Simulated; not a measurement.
# HfTe2 monolayer (2H): modes against uniaxial strain along a, the zigzag direction, with the width clamped, part 2 of 2

Wanted: the shifts of the zone-centre modes of HfTe2 monolayer (2H) with strain.

DFT LDA, scalar-relativistic, plane waves, PAW; PAW set soft_1.

So far, highest optical mode at the zone centre (no LO-TO term) (cm⁻¹): step 4 (zone-centre response at rest) 183; step 6 (strain 1 %) 181.

## 7. A member of the series: uniaxial strain of +5 % along a, the zigzag direction, with the width clamped

The cell takes a uniaxial strain of +5 % along a, the zigzag direction, with the width clamped. The cell is held, and the atoms relax in it.

Contents of input.yaml:

```yaml
crystal:
  lattice:
    - [3.9920169356, 0.0, 0.0]
    - [-1.9960084678, 3.2925600749, 0.0]
    - [0.0, 0.0, 31.0]
  atoms:
    - { symbol: Hf, position: [0.330033655, 0.6600673101, 0.3225806452] }
    - { symbol: Te, position: [0.6683165058, 0.3366330115, 0.3809302263] }
    - { symbol: Te, position: [0.6683165058, 0.3366330115, 0.2642310641] }
  periodic: [true, true, false]
kpoints:
  mp_grid: { grid: [12, 12, 1] }
hamiltonian:
  xc: lda
  pseudopotentials: { kind: paw, paw: { folder: soft_1 }, xc_functional: pbe }
scf:
  occupations: { method: gaussian, width: 0.02 }
output:
  forces: true
  stress: true
  eigenvalues: true
relax:
  adjacent_minimum: "off"
  f_tol: 0.001
  max_steps: 60
```

Command:

```console
dft run input.yaml --threads 4 --pin off --max-ram 16384MiB --backend cpu --events-out ev --progress --plain --runs-dir out
```

It took 57 s on 4 threads of Arm Neoverse V2, shared host; peak memory 0.96 GiB.

Relaxation path:

| step | energy less that of the first step (eV) | largest force component (eV/Å) |
| --- | --- | --- |
| 1 | 0.0000 | 0.0593 |
| 2 | 0.0010 | 0.1296 |
| 3 | -0.0004 | 0.0152 |
| 4 | -0.0004 | 0.0002 |
| 5 | -0.0004 | 0.0002 |

Relaxation step 2 was tried and not accepted.

Forces are held to the 4 operations that the run works with; a distortion that breaks them can't arise in this run.

The relaxed structure:

```xyz
3
Lattice="3.9920 0.0000 0.0000 -1.9960 3.2926 0.0000 0.0000 0.0000 31.0000" Properties=species:S:1:pos:R:3
Hf    0.0000    2.1686   10.0000
Te    1.9960    1.1107   11.8036
Te    1.9960    1.1107    8.1964
```

Numbers from this step:

| Property | Result |
| --- | --- |
| gap on the k-mesh | 0.1634 eV |
| area per atom | 4.381 Å² |

The largest force component left is 0.19 meV/Å.

## 8. Modes of this member: uniaxial strain of +5 % along a, the zigzag direction, with the width clamped

The zone-centre modes follow for uniaxial strain of +5 % along a, the zigzag direction, with the width clamped.

input.yaml, the sections that differ from step 7:

```yaml
crystal:
  lattice:
    - [3.9920169356, 0.0, 0.0]
    - [-1.9960084678, 3.2925600749, 0.0]
    - [0.0, 0.0, 31.0]
  atoms:
    - { symbol: Hf, position: [0.329321753, 0.6586435061, 0.3225806452] }
    - { symbol: Te, position: [0.6686724568, 0.3373449135, 0.3807611314] }
    - { symbol: Te, position: [0.6686724568, 0.3373449135, 0.264400159] }
  periodic: [true, true, false]
output:
  eigenvalues: true
phonons:
  method: dfpt
# kpoints, hamiltonian, scf: as in step 7
# relax: removed
```

Wall time 2.5 min (4 threads); peak memory 2 GiB; 9.8 min of CPU time.

This step gave:

| Quantity | Value |
| --- | --- |
| sum-rule residual before enforcement | 2.65e-4 eV/Å² |
| highest optical mode at the zone centre (no LO-TO term) | 172.8 cm⁻¹ |
| lowest optical zone-centre mode | 43.94 cm⁻¹ |

Without the LO-TO term. Patterns of degenerate modes are one choice out of their space. The modes at Γ (shares of kinetic energy by element, %):

| mode | frequency (cm⁻¹) | symmetry | Hf % | Te % |
| --- | --- | --- | --- | --- |
| 1 | 0.0 | acoustic | 41 | 59 |
| 2 | 0.0 | acoustic | 41 | 59 |
| 3 | 0.0 | acoustic | 41 | 59 |
| 4 | 43.9 | B1 | 0 | 100 |
| 5 | 57.3 | A2 | 0 | 100 |
| 6 | 122.9 | A1 | 59 | 41 |
| 7 | 135.1 | B2 | 59 | 41 |
| 8 | 158.3 | A1 | 0 | 100 |
| 9 | 172.8 | B1 | 59 | 41 |

The lowest optical mode is real, 43.9 cm⁻¹, and the highest lies at 172.8 cm⁻¹.

Between step 4 and this run (strain 5 %) the value for the highest optical mode at the zone centre (no LO-TO term) moves from 183 cm⁻¹ to 173 cm⁻¹ (-6 %).

## 9. The series together

The members are set side by side, also those not shown above.

Energies are extrapolated to zero smearing, and E0 is that at rest; members with a gap under 0.05 eV are left out; the cell is clamped and the atoms are relaxed; all runs use 12×12×1 k points and Gaussian smearing of 0.02 eV. State of the crystal along the series:

| strain (%) | E - E0 (meV/atom) | gap on mesh (eV) |
| --- | --- | --- |
| 0 | 0 | 0.1095 |
| 1 | 0.8283 | 0.1132 |
| 2 | 3.255 | 0.1211 |
| 3 | 7.204 | 0.1325 |
| 4 | 12.6 | 0.1467 |
| 5 | 19.36 | 0.1634 |

Optical modes are counted from below at rest and tracked from member to member by their patterns, and modes that stay within 0.3 cm⁻¹ of each other stand once; labels, where given, are those at rest, then, where named, those of the strained cell; members with a gap under 0.05 eV are left out; the cell is clamped and the atoms are relaxed; all runs use 12×12×1 k points and Gaussian smearing of 0.02 eV. Optical modes along the series:

| strain (%) | optical mode 1 E'' single part (cm⁻¹) | optical mode 2 E'' to A2 single part (cm⁻¹) | optical mode 3 E' to A1 single part (cm⁻¹) | optical mode 4 E' single part (cm⁻¹) | optical mode 5 A1' to A1 (cm⁻¹) | optical mode 6 A2'' (cm⁻¹) |
| --- | --- | --- | --- | --- | --- | --- |
| 0 | 59.87 | 59.87 | 124.2 | 124.2 | 160.3 | 183 |
| 1 | 57.08 | 60 | 123.6 | 128.8 | 159.9 | 181.2 |
| 2 | 54.14 | 59.77 | 123.2 | 131.6 | 159.5 | 179.3 |
| 3 | 51 | 59.23 | 123 | 133.5 | 159.1 | 177.2 |
| 4 | 47.62 | 58.39 | 123 | 134.6 | 158.7 | 175 |
| 5 | 43.94 | 57.26 | 122.9 | 135.1 | 158.3 | 172.8 |

## 10. Results

| Quantity | Value |
| --- | --- |
| members | 6 |
| highest optical mode at the zone centre (no LO-TO term), at rest | 183.0 cm⁻¹ |

In words: The strain lowers the symmetry: the level at 124.2 cm⁻¹ splits, into 122.9 and 135.1 cm⁻¹ at +5 %. The width is clamped, so the contraction across the strain that a free sheet shows is left out. At strain (%) -3, -2 and -1 the gap on the mesh is under 0.05 eV, where mesh and smearing no longer suit, so these members are left out. These are harmonic frequencies at zero temperature: anharmonic shifts, linewidths and thermal expansion are left out. Spin-orbit coupling is left out, which can matter for the heavy elements here. The starting cell was built on a prototype and not taken from a measurement. The PAW files were made for PBE; the program adapts parts of them to the functional of the run, but their partial waves stay those of PBE, an approximation that was not tested in this session. Only the zone centre was solved, so an instability at another wavevector cannot show here. In a sheet the LO-TO splitting vanishes at the zone centre, so no such term is missing here.

[Logs are printed without paths, hosts, clocks, repeated set-up lines and the standing remarks that a program may print on its own settings, such as how far it seeks lower states.]

[Hosts, paths, dates, database ids (printed as entryN), source tags and the programs' standing remarks are cut or masked in the printed files.]
